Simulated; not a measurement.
**How TiMn3P (model structure) absorbs and reflects light**

What colour and refractive index does TiMn3P (model structure) have at this level of theory? The cell was made here by substitution or stacking, whether or not such a phase is known. It was built so: All N replaced by P and Sn replaced by Ti in the Pm-3m structure of Mn3SnN.

Calculated with an electronic-structure code; DFT, PBE, plane-wave PAW, default files, scalar-relativistic, independent-particle optical response without local fields.

### Step 1. The starting structure

It takes space group Pm-3m (No. 221, cubic). The conventional cell has a = 4.392 Å, b = 4.392 Å, c = 4.392 Å, α = 90.00°, β = 90.00°, γ = 90.00°. Nearest to Mn lie 2 P at 2.20 Å and 4 Ti at 3.11 Å and 8 Mn at 3.11 Å. Nearest to Ti lie 12 Mn at 3.11 Å. P has 6 Mn at 2.20 Å nearest. All N replaced by P and Sn replaced by Ti in the Pm-3m structure of Mn3SnN. Farther neighbours are not listed.

Coordinates:

```cif
data_structure
_symmetry_space_group_name_H-M 'P 1'
_symmetry_Int_Tables_number 1
_cell_length_a 4.3922
_cell_length_b 4.3922
_cell_length_c 4.3922
_cell_angle_alpha 90.000
_cell_angle_beta 90.000
_cell_angle_gamma 90.000
_cell_volume 84.73
loop_
_atom_site_label
_atom_site_type_symbol
_atom_site_fract_x
_atom_site_fract_y
_atom_site_fract_z
_atom_site_occupancy
Mn1 Mn 0.50000 0.50000 0.00000 1
Mn2 Mn 0.50000 0.00000 0.50000 1
Mn3 Mn 0.00000 0.50000 0.50000 1
Ti4 Ti 0.00000 0.00000 0.00000 1
P5 P 0.50000 0.50000 0.50000 1
```

### Step 2. Relaxation

Spectra hang on bond lengths, so the cell is first brought to its minimum.

This step: DFT, PBE, plane-wave PAW, default files, scalar-relativistic, relaxation.

Contents of input.yaml:

```yaml
crystal:
  lattice:
    - [4.39218182, 0.0, 0.0]
    - [0.0, 4.39218182, 0.0]
    - [0.0, 0.0, 4.39218182]
  atoms:
    - { symbol: Mn, position: [0.5, 0.5, 0.0], spin: 4.0 }
    - { symbol: Mn, position: [0.5, 0.0, 0.5], spin: 4.0 }
    - { symbol: Mn, position: [0.0, 0.5, 0.5], spin: 4.0 }
    - { symbol: Ti, position: [0.0, 0.0, 0.0], spin: 1.0 }
    - { symbol: P, position: [0.5, 0.5, 0.5] }
magnetization:
  spin_polarized: true
kpoints:
  mp_grid: { grid: [5, 5, 5] }
scf:
  occupations: { method: fermi_dirac, width: 0.05 }
hamiltonian:
  xc: pbe
  pseudopotentials: { kind: paw }
output:
  forces: true
  stress: true
relax:
  f_tol: 0.02
  max_steps: 50
  cell: {}
```

Command:

```sh
$ dft run input.yaml --threads 2 --pin off --max-ram 5120MiB --backend cpu --events-out ev --progress --plain --runs-dir out
```

Numbers of over 12 decimals in the logs are rounded to 6 here.

The program printed:

```text
Engine: dft, x86_64-unknown-linux-gnu
Pseudopotentials: kind: paw
Pseudopotential: Mn, paw, valence charge 15, recommended cutoff 420 eV (normal), Mn.paw
Pseudopotential: Ti, paw, valence charge 12, recommended cutoff 420 eV (normal), Ti.paw
Pseudopotential: P, paw, valence charge 5, recommended cutoff 420 eV (normal), P.paw
Functional definition: PBE
  parameter kappa = 0.804
  parameter beta = 0.066725
  exchange = pbe_x(kappa = kappa, mu = beta*pi^2/3)
  correlation = pbe_c(beta = beta)
Crystal: 5 atoms, lattice volume = 84.731 Å³
Basis set: ecut = 420 eV, 1647 PW (Γ), exchange–correlation on 60×60×60 points (8 copies of the dense FFT grid, shifted against one another)
Bands: 45, of which v1, the nominal top of the filled ones, is band 31 counted from 1 (30 counted from 0)
Symmetry: 48 space group operations
Space group: Pm-3m (ITA 221), of the structure as read, at distance tolerance 4.4e-5 Å
Magnetic group: BNS 221.92 (UNI 1594), of the structure as read, at distance tolerance 4.4e-5 Å
k-points: 10 of 125
Non-local potential: Mn, projectors of the file, l = 0: 3, l = 1: 2, l = 2: 3, l = 3: 1
Non-local potential: Ti, projectors of the file, l = 0: 3, l = 1: 2, l = 2: 3, l = 3: 1
Non-local potential: P, projectors of the file, l = 0: 2, l = 1: 2, l = 2: 2
PAW form: soft (Blöchl's): semilocal exchange-correlation on the pseudo side does not see the compensation charge
PAW one-centre angular grid: Mn, 590 points (default); XC on 64 Gauss nodes
PAW one-centre angular grid: Ti, 590 points (default); XC on 64 Gauss nodes
PAW one-centre angular grid: P, 110 points (default); XC on 64 Gauss nodes
Initial density: superposition of atomic densities (chi_scale 0.1, normalization cell, long waves kept (reshape's long-wave potential 0.00 eV rms))
Starting moments: Σ|m| = 13 μB on 4 of 5 sites
Initial wavefunctions: pseudopotential atomic-orbital guess
Functional: x = pbe(κ = 0.804, μ = 0.219515), c = pbe(β = 0.066725)
iter 1 solved again at ethr=2.28e-3 eV; its pass at ethr=3.10e-3 eV (dr2=1.42e0 eV) is discarded
SCF iter   1: F=—  HF=-14947.488762 eV  |F-HF|=—  |Δ(HF+E_count)|=         —  Δρ=3.44e-2 (↑3.44e-2 ↓2.94e-2)  dr2=1.43e0  dr2_m=6.22e-1  M=10.525 μB ∫|m|=10.966 μB  β_m=0.30  ethr=2.28e-3  ⟨swp⟩=1.1  Hψ=4495  notcnv=0
Mixer restart at iter 1: flushing history
preconditioner: auto → Kerker (q_TF=auto, 2.590 Å⁻¹)  [metal: Δε(μ)=0.036 eV  Ē_g=6.048 eV  σ=0.050 eV  W_gap=0.18  n_scr=26 (ndim 8)  ℏωp=22.1 eV  f_vac=0.000  D(μ)=8.08/eV (n_scr^D=92)]
spin=Collinear: Kerker preconditioning applied to the charge; magnetization (m = ρ↑ − ρ↓) channel mixes plain (no charge-response kernel on spin).
SCF iter   2: F=—  HF=-14948.279799 eV  |F-HF|=—  |Δ(HF+E_count)|=   7.91e-1  Δρ=2.76e-2 (↑2.74e-2 ↓2.76e-2)  dr2=9.85e-1  dr2_m=4.75e-1  M=10.110 μB ∫|m|=10.688 μB  β_m=0.53  ethr=2.28e-3  ⟨swp⟩=2.2  Hψ=1169  notcnv=0
SCF iter   3: F=—  HF=-14950.429997 eV  |F-HF|=—  |Δ(HF+E_count)|=    2.15e0  Δρ=2.11e-2 (↑2.11e-2 ↓1.58e-2)  dr2=1.02e-1  dr2_m=2.40e-1  M=8.749 μB ∫|m|=10.356 μB  β_m=0.72  ethr=1.59e-3  ⟨swp⟩=4.2  Hψ=2016  notcnv=0  defer=3
SCF iter   4: F=—  HF=-14951.117344 eV  |F-HF|=—  |Δ(HF+E_count)|=         —  Δρ=3.04e-2 (↑2.66e-2 ↓3.04e-2)  dr2=5.98e-2  dr2_m=6.10e-1  M=7.183 μB ∫|m|=11.023 μB  β_m=1.00  ethr=1.64e-4  ⟨swp⟩=3.1  Hψ=1969  notcnv=0  defer=56
Mixer restart at iter 4: flushing history
SCF iter   5: F=—  HF=-14951.026399 eV  |F-HF|=—  |Δ(HF+E_count)|=   9.09e-2  Δρ=1.10e-2 (↑1.05e-2 ↓1.10e-2)  dr2=2.95e-1  dr2_m=3.62e-2  M=6.850 μB ∫|m|=11.166 μB  β_m=0.72  ethr=8.06e-5  ⟨swp⟩=2.8  Hψ=1789  notcnv=0  defer=56
SCF iter   6: F=—  HF=-14951.050298 eV  |F-HF|=—  |Δ(HF+E_count)|=   2.39e-2  Δρ=8.94e-3 (↑8.94e-3 ↓2.58e-3)  dr2=5.91e-2  dr2_m=1.29e-2  M=7.019 μB ∫|m|=11.297 μB  β_m=0.62  ethr=8.06e-5  ⟨swp⟩=3.1  Hψ=1977  notcnv=0  defer=75
SCF iter   7: F=—  HF=-14951.031108 eV  |F-HF|=—  |Δ(HF+E_count)|=   1.92e-2  Δρ=2.18e-3 (↑2.18e-3 ↓1.56e-3)  dr2=1.58e-2  dr2_m=6.60e-4  M=6.923 μB ∫|m|=11.210 μB  β_m=0.63  ethr=8.06e-5  ⟨swp⟩=2.5  Hψ=1733  notcnv=0  defer=75
SCF iter   8: F=—  HF=-14951.028058 eV  |F-HF|=—  |Δ(HF+E_count)|=   3.05e-3  Δρ=9.41e-4 (↑5.43e-4 ↓9.41e-4)  dr2=9.21e-4  dr2_m=1.62e-4  M=6.946 μB ∫|m|=11.208 μB  β_m=0.81  ethr=2.54e-5  ⟨swp⟩=2.0  Hψ=1249  notcnv=0  defer=75
SCF iter   9: F=—  HF=-14951.029417 eV  |F-HF|=—  |Δ(HF+E_count)|=   1.36e-3  Δρ=6.99e-4 (↑2.36e-4 ↓6.99e-4)  dr2=3.99e-4  dr2_m=1.05e-4  M=6.942 μB ∫|m|=11.188 μB  β_m=0.91  ethr=1.49e-6  ⟨swp⟩=2.0  Hψ=1417  notcnv=0  defer=75
SCF iter  10: F=—  HF=-14951.029640 eV  |F-HF|=—  |Δ(HF+E_count)|=   2.23e-4  Δρ=2.96e-4 (↑2.37e-4 ↓2.96e-4)  dr2=2.10e-4  dr2_m=1.78e-5  M=6.935 μB ∫|m|=11.188 μB  β_m=0.94  ethr=6.43e-7  ⟨swp⟩=2.0  Hψ=1601  notcnv=0  defer=75
SCF iter  11: F=—  HF=-14951.029630 eV  |F-HF|=—  |Δ(HF+E_count)|=   9.83e-6  Δρ=8.93e-5 (↑7.07e-5 ↓8.93e-5)  dr2=1.89e-5  dr2_m=1.62e-6  M=6.937 μB ∫|m|=11.188 μB  β_m=0.97  ethr=3.39e-7  ⟨swp⟩=1.4  Hψ=933  notcnv=0  defer=75
SCF iter  12: F=—  HF=-14951.029641 eV  |F-HF|=—  |Δ(HF+E_count)|=   1.12e-5  Δρ=2.47e-5 (↑1.19e-5 ↓2.47e-5)  dr2=1.16e-6  dr2_m=1.19e-7  M=6.937 μB ∫|m|=11.187 μB  β_m=0.98  ethr=3.05e-8  ⟨swp⟩=2.0  Hψ=1067  notcnv=0  defer=75
SCF iter  13: F=—  HF=-14951.029641 eV  |F-HF|=—  |Δ(HF+E_count)|=   5.87e-8  Δρ=2.52e-6 (↑2.40e-6 ↓2.52e-6)  dr2=7.07e-9  dr2_m=3.48e-9  M=6.937 μB ∫|m|=11.187 μB  β_m=0.99  ethr=1.87e-9  ⟨swp⟩=2.0  Hψ=1117  notcnv=0  defer=75
SCF iter  14: F=-14951.029641 eV  HF=-14951.029641 eV  |F-HF|=1.28e-9  |Δ(HF+E_count)|=   1.21e-9  Δρ=7.35e-7 (↑7.35e-7 ↓6.32e-7)  dr2=1.52e-9  dr2_m=1.01e-10  M=6.937 μB ∫|m|=11.187 μB  ethr=1.14e-11  ⟨swp⟩=1.9  Hψ=2869  notcnv=0
SCF 1 converged in 14 iterations: F = -14951.029641 eV  dr2 = 1.52e-9
  greatest PAW one-centre occupation: 1.002 electrons in one spin orbital (limit 2), on the Mn atom at site 2 (counted from 0), in its partial waves of l = 1
relax step   1: F+E_penalty+E_count = -14951.02964130 eV  Δ(F+E_penalty+E_count) = +0.000e0 eV  max|allowed force component| = 5.583e-29 eV/Å  Δτ_max = 0.0000 Å  P = -6.791 GPa  Ω = 84.731 Å³  (14 SCF iters, dr2 threshold 1.00e-7 eV, accepted)
Crystal: 5 atoms, lattice volume = 80.692 Å³
Basis set: ecut = 420 eV, 1575 PW (Γ), exchange–correlation on 60×60×60 points (8 copies of the dense FFT grid, shifted against one another)
Initial density: handed on by an earlier stage of this run
Starting moments: Σ|m| = 13 μB on 4 of 5 sites; this step starts from the density that it was given
Initial wavefunctions: those handed on with the density
[...]
relax step   7: F+E_penalty+E_count = -14951.28762288 eV  Δ(F+E_penalty+E_count) = -2.381e-2 eV  max|allowed force component| = 4.472e-29 eV/Å  Δτ_max = 0.0000 Å  P = -0.370 GPa  Ω = 72.183 Å³  energy of the carried Pulay correction = +3.258e-3 eV  (18 SCF iters, accepted)
[...]
relax step   8: F+E_penalty+E_count = -14951.28792530 eV  Δ(F+E_penalty+E_count) = -3.024e-4 eV  max|allowed force component| = 1.123e-28 eV/Å  Δτ_max = 0.0000 Å  P = +0.043 GPa  Ω = 71.952 Å³  energy of the carried Pulay correction = +3.323e-3 eV  (9 SCF iters, dr2 threshold 3.43e-7 eV, accepted)
Initial wavefunctions: pseudopotential atomic-orbital guess (no wavefunctions were taken with the density)
iter 1 solved again at ethr=2.14e-7 eV; its pass at ethr=3.10e-3 eV (dr2=1.33e-4 eV) is discarded
SCF iter   1: F=—  HF=-14951.285028 eV  |F-HF|=—  |Δ(HF+E_count)|=         —  Δρ=2.41e-4 (↑2.41e-4 ↓1.53e-4)  dr2=6.11e-5  dr2_m=6.59e-6  M=4.031 μB ∫|m|=6.779 μB  β_m=0.65  ethr=2.14e-7  ⟨swp⟩=3.8  Hψ=6174  notcnv=0
preconditioner: auto → none  [metal: Δε(μ)=0.002 eV  Ē_g=5.964 eV  σ=0.050 eV  W_gap=0.01  n_scr=6 (ndim 8)  ℏωp=24.0 eV  f_vac=0.000  D(μ)=3.81/eV (n_scr^D=32)]
SCF iter   2: F=—  HF=-14951.285005 eV  |F-HF|=—  |Δ(HF+E_count)|=   2.28e-5  Δρ=1.70e-4 (↑1.70e-4 ↓9.94e-5)  dr2=3.78e-5  dr2_m=1.42e-6  M=4.032 μB ∫|m|=6.782 μB  β_m=0.39  ethr=9.86e-8  ⟨swp⟩=2.0  Hψ=1226  notcnv=0
SCF iter   3: F=—  HF=-14951.285016 eV  |F-HF|=—  |Δ(HF+E_count)|=   1.12e-5  Δρ=6.44e-5 (↑6.44e-5 ↓4.83e-5)  dr2=2.00e-6  dr2_m=8.23e-7  M=4.031 μB ∫|m|=6.780 μB  β_m=0.45  ethr=6.10e-8  ⟨swp⟩=2.2  Hψ=1404  notcnv=0
SCF iter   4: F=—  HF=-14951.285027 eV  |F-HF|=—  |Δ(HF+E_count)|=   1.08e-5  Δρ=2.13e-5 (↑1.38e-5 ↓2.13e-5)  dr2=4.75e-7  dr2_m=5.58e-8  M=4.031 μB ∫|m|=6.780 μB  β_m=0.67  ethr=3.22e-9  ⟨swp⟩=2.5  Hψ=1442  notcnv=0
SCF iter   5: F=—  HF=-14951.285035 eV  |F-HF|=—  |Δ(HF+E_count)|=   8.60e-6  Δρ=1.47e-5 (↑1.28e-5 ↓1.47e-5)  dr2=7.20e-7  dr2_m=3.83e-9  M=4.031 μB ∫|m|=6.780 μB  β_m=0.60  ethr=7.66e-10  ⟨swp⟩=2.1  Hψ=1451  notcnv=0
SCF iter   6: F=—  HF=-14951.285038 eV  |F-HF|=—  |Δ(HF+E_count)|=   3.11e-6  Δρ=6.71e-6 (↑6.71e-6 ↓5.46e-6)  dr2=1.04e-7  dr2_m=1.21e-9  M=4.031 μB ∫|m|=6.780 μB  β_m=0.74  ethr=7.66e-10  ⟨swp⟩=2.3  Hψ=1413  notcnv=0
SCF iter   7: F=—  HF=-14951.285039 eV  |F-HF|=—  |Δ(HF+E_count)|=   7.25e-7  Δρ=2.25e-6 (↑1.95e-6 ↓2.25e-6)  dr2=1.60e-8  dr2_m=1.75e-10  M=4.031 μB ∫|m|=6.780 μB  β_m=0.87  ethr=1.67e-10  ⟨swp⟩=2.8  Hψ=1566  notcnv=0
SCF iter   8: F=—  HF=-14951.285039 eV  |F-HF|=—  |Δ(HF+E_count)|=   5.32e-8  Δρ=1.79e-6 (↑1.79e-6 ↓8.99e-7)  dr2=2.90e-9  dr2_m=7.44e-10  M=4.031 μB ∫|m|=6.780 μB  β_m=0.82  ethr=2.58e-11  ⟨swp⟩=3.0  Hψ=1708  notcnv=0
SCF iter   9: F=—  HF=-14951.285039 eV  |F-HF|=—  |Δ(HF+E_count)|=   7.22e-9  Δρ=1.25e-6 (↑1.25e-6 ↓9.62e-7)  dr2=8.72e-10  dr2_m=6.01e-10  M=4.031 μB ∫|m|=6.780 μB  β_m=0.91  ethr=4.67e-12  ⟨swp⟩=2.0  Hψ=1224  notcnv=0
SCF iter  10: F=—  HF=-14951.285039 eV  |F-HF|=—  |Δ(HF+E_count)|=   1.58e-9  Δρ=1.49e-6 (↑1.49e-6 ↓4.82e-7)  dr2=2.44e-9  dr2_m=1.98e-10  M=4.031 μB ∫|m|=6.780 μB  β_m=0.95  ethr=1.41e-12  ⟨swp⟩=2.5  Hψ=1522  notcnv=0
SCF iter  11: F=—  HF=-14951.285039 eV  |F-HF|=—  |Δ(HF+E_count)|=   2.32e-9  Δρ=8.47e-7 (↑8.47e-7 ↓3.27e-7)  dr2=8.13e-10  dr2_m=5.78e-11  M=4.031 μB ∫|m|=6.780 μB  β_m=0.71  ethr=1.41e-12  ⟨swp⟩=3.0  Hψ=1729  notcnv=0
SCF iter  12: F=—  HF=-14951.285039 eV  |F-HF|=—  |Δ(HF+E_count)|=  6.97e-10  Δρ=2.34e-7 (↑2.34e-7 ↓8.32e-8)  dr2=5.56e-11  dr2_m=5.41e-12  M=4.031 μB ∫|m|=6.780 μB  β_m=0.85  ethr=1.31e-12  ⟨swp⟩=2.2  Hψ=1320  notcnv=0
SCF iter  13: F=—  HF=-14951.285039 eV  |F-HF|=—  |Δ(HF+E_count)|=  4.18e-11  Δρ=4.24e-8 (↑4.24e-8 ↓1.75e-8)  dr2=1.68e-12  dr2_m=2.49e-13  M=4.031 μB ∫|m|=6.780 μB  β_m=0.86  ethr=1.00e-12  ⟨swp⟩=1.8  Hψ=967  notcnv=0
SCF iter  14: F=-14951.285039 eV  HF=-14951.285039 eV  |F-HF|=5.46e-12  |Δ(HF+E_count)|=  1.82e-12  Δρ=1.65e-8 (↑1.40e-8 ↓1.65e-8)  dr2=6.44e-13  dr2_m=3.03e-15  M=4.031 μB ∫|m|=6.780 μB  ethr=1.00e-12  ⟨swp⟩=3.0  Hψ=2441  notcnv=0
the starting moments were not kept: 1 of 4 ended reversed and 3 kept their direction, counting a site from 0.1 μB. The largest reversed, site 3 (counted from 0, in the order of the report's site_moments_mub), started with +1.0 μB and closes at -9.5e-1 μB in its sphere.
SCF 9 converged in 14 iterations: F = -14951.285039 eV  dr2 = 6.44e-13
  greatest PAW one-centre occupation: 1.001 electrons in one spin orbital (limit 2), on the Mn atom at site 2 (counted from 0), in its partial waves of l = 1
relax step   9: F+E_penalty+E_count = -14951.28503920 eV  Δ(F+E_penalty+E_count) = +2.886e-3 eV  max|allowed force component| = 1.256e-28 eV/Å  Δτ_max = 0.0000 Å  P = +0.039 GPa  Ω = 71.952 Å³  stress off target by 3.94e-2 GPa  SCF on the basis re-selected at this cell (its energy is not comparable with the rows above)  (14 SCF iters)
basis re-selected at this cell: Δ(F+E_penalty+E_count) = +2.886e-3 eV, ΔP = -0.004 GPa vs the last step (what re-selecting the basis moved, of the pressure what is left beyond the Pulay correction that the steps carried, after the strain that the cell walked since its last selection, with what the two solves' SCF thresholds leave and, on support functions, any second-order correction that the steps lacked; it is no m [...]
SCF converged after 14 iterations
Magnetization: 4.0312 μB (33.0156 up, 28.9844 down)
Absolute magnetization: 6.7802 μB (∫|ρ↑−ρ↓|, with the PAW one-centre terms)
Spin contamination: 0.6456 ħ² per cell (⟨S²⟩ above its minimum at these occupations)
Per-site moments (μB) at R_I (Å): [(1.633043, 0.857842), (1.633043, 0.857842), (1.633043, 0.857842), (-0.951203, 1.213172), (-0.082933, 0.857842)]
Free energy (F): -14951.285039 eV
Harris-Foulkes:  -14951.285039 eV  (|F-HF|=5.46e-12)
Internal energy: -14951.253314 eV  (E = F + TS)
E sigma→0 (E₀):  -14951.269176 eV
Entropy (-TS):   -0.031725 eV (-6.345 meV/atom)
Fermi energy:    14.175804 eV
--- Per-component energies (eV) ---
  E_band       = -863.097124
  E_kinetic    = 1271.628092
  E_local      = -7061.095475  (includes V_loc(G=0)·N_el)
  E_nonlocal   = 767.118280
  E_hartree    = 2930.817247
  E_xc         = -503.807451
  E_vxc        = -624.251739  (∫ρ·V_xc dr)
  E_paw        = -5518.963503  (= ΣΔE_a)
  E_vpaw       = -1078.130823  (= ΣTr[D̂ρ^β])
  E_aug_tail   = 0.000118  (compensation charges beyond the density's cutoff)
  E_ewald      = -6836.950622
  E_smearing   = -0.031725  (= −TS)
  E_closure    = 0.000000  (closes the sum)
  Σ components = -14951.285039   (vs F -14951.285039, Δ=0.00e0)
--- Forces (eV/Å), atoms counted from 1 ---
  atom   1  Mn     0.00000000     0.00000000     0.00000000
  atom   2  Mn    -0.00000000     0.00000000    -0.00000000
  atom   3  Mn     0.00000000    -0.00000000     0.00000000
  atom   4  Ti    -0.00000000     0.00000000    -0.00000000
  atom   5  P     -0.00000000     0.00000000     0.00000000
  max |Σ_I F_I| component: 7.78e-29 eV/Å
--- Stress (GPa, compression-positive) ---
        0.039389       0.000000       0.000000
        0.000000       0.039389      -0.000000
        0.000000      -0.000000       0.039389
  P = ⅓ Tr σ = 0.0394 GPa (0.394 kbar)
--- Relaxed structure (8 steps of the walk, 7 accepted, 1 SCFs on fresh bases) ---
  F+E_penalty+E_count = -14951.28503920 eV   max|allowed force component| = 1.256e-28 eV/Å   (the final SCF, on the basis selected at the relaxed cell)
  cell:  # Å, volume = 71.9515 Å³
    - [4.159234, 0, 0]
    - [0, 4.159234, 0]
    - [0, 0, 4.159234]
  atoms:
    - { symbol: Mn, position: [0.500000, 0.500000, 0] }
    - { symbol: Mn, position: [0.500000, 0, 0.500000] }
    - { symbol: Mn, position: [0, 0.500000, 0.500000] }
    - { symbol: Ti, position: [0, 0, 0] }
    - { symbol: P, position: [0.500000, 0.500000, 0.500000] }
```

It took 36 s on 2 threads of Intel Xeon Platinum 8259CL at 2.50GHz (Skylake/Cascade Lake), shared host; peak memory 0.49 GiB.

The steps of the relaxation:

| step | energy less that of the first step (eV) | largest force component (eV/Å) | pressure (GPa) | volume (Å³) |
| --- | --- | --- | --- | --- |
| 1 | 0.0000 | 0.0000 | -6.79 | 84.73 |
| 2 | -0.1347 | 0.0000 | -3.45 | 80.69 |
| 3 | -0.1733 | 0.0000 | -0.24 | 76.90 |
| 4 | -0.1738 | 0.0000 | -0.22 | 76.63 |
| 5 | -0.2342 | 0.0000 | -3.36 | 74.11 |
| 6 | 0.1380 | 0.0000 | 18.02 | 63.35 |
| 7 | -0.2580 | 0.0000 | -0.37 | 72.18 |
| 8 | -0.2583 | 0.0000 | 0.04 | 71.95 |
| 9* | -0.2554 | 0.0000 | 0.04 | 71.95 |

Relaxation steps marked * repeat the geometry before them on a plane-wave basis chosen anew for their cell, so energy and pressure can jump there. Relaxation step 6 was tried and not accepted.

Forces are held to the 48 operations that the run works with; a distortion that breaks them can't arise in this run.

| conventional cell, symmetrised | before | after | change |
| --- | --- | --- | --- |
| a (Å) | 4.392 | 4.159 | -5.3 % |
| b (Å) | 4.392 | 4.159 | -5.3 % |
| c (Å) | 4.392 | 4.159 | -5.3 % |
| volume (Å³/atom) | 16.95 | 14.39 | -15.1 % |

The relaxed structure:

```xyz
5
Lattice="4.1592 0.0000 0.0000 0.0000 4.1592 0.0000 0.0000 0.0000 4.1592" Properties=species:S:1:pos:R:3 pbc="T T T"
Mn    2.0796    2.0796    0.0000
Mn    2.0796    0.0000    2.0796
Mn    0.0000    2.0796    2.0796
Ti    0.0000    0.0000    0.0000
P     2.0796    2.0796    2.0796
```

The relaxation ends with a pressure of 0.04 GPa.

[end of part 1 of 2]

[Logs are printed without paths, hosts, clocks, repeated set-up lines and the standing remarks that a program may print on its own settings, such as how far it seeks lower states.]

[Hosts, paths, dates, database ids (printed as entryN), source tags and the programs' standing remarks are cut or masked in the printed files.]
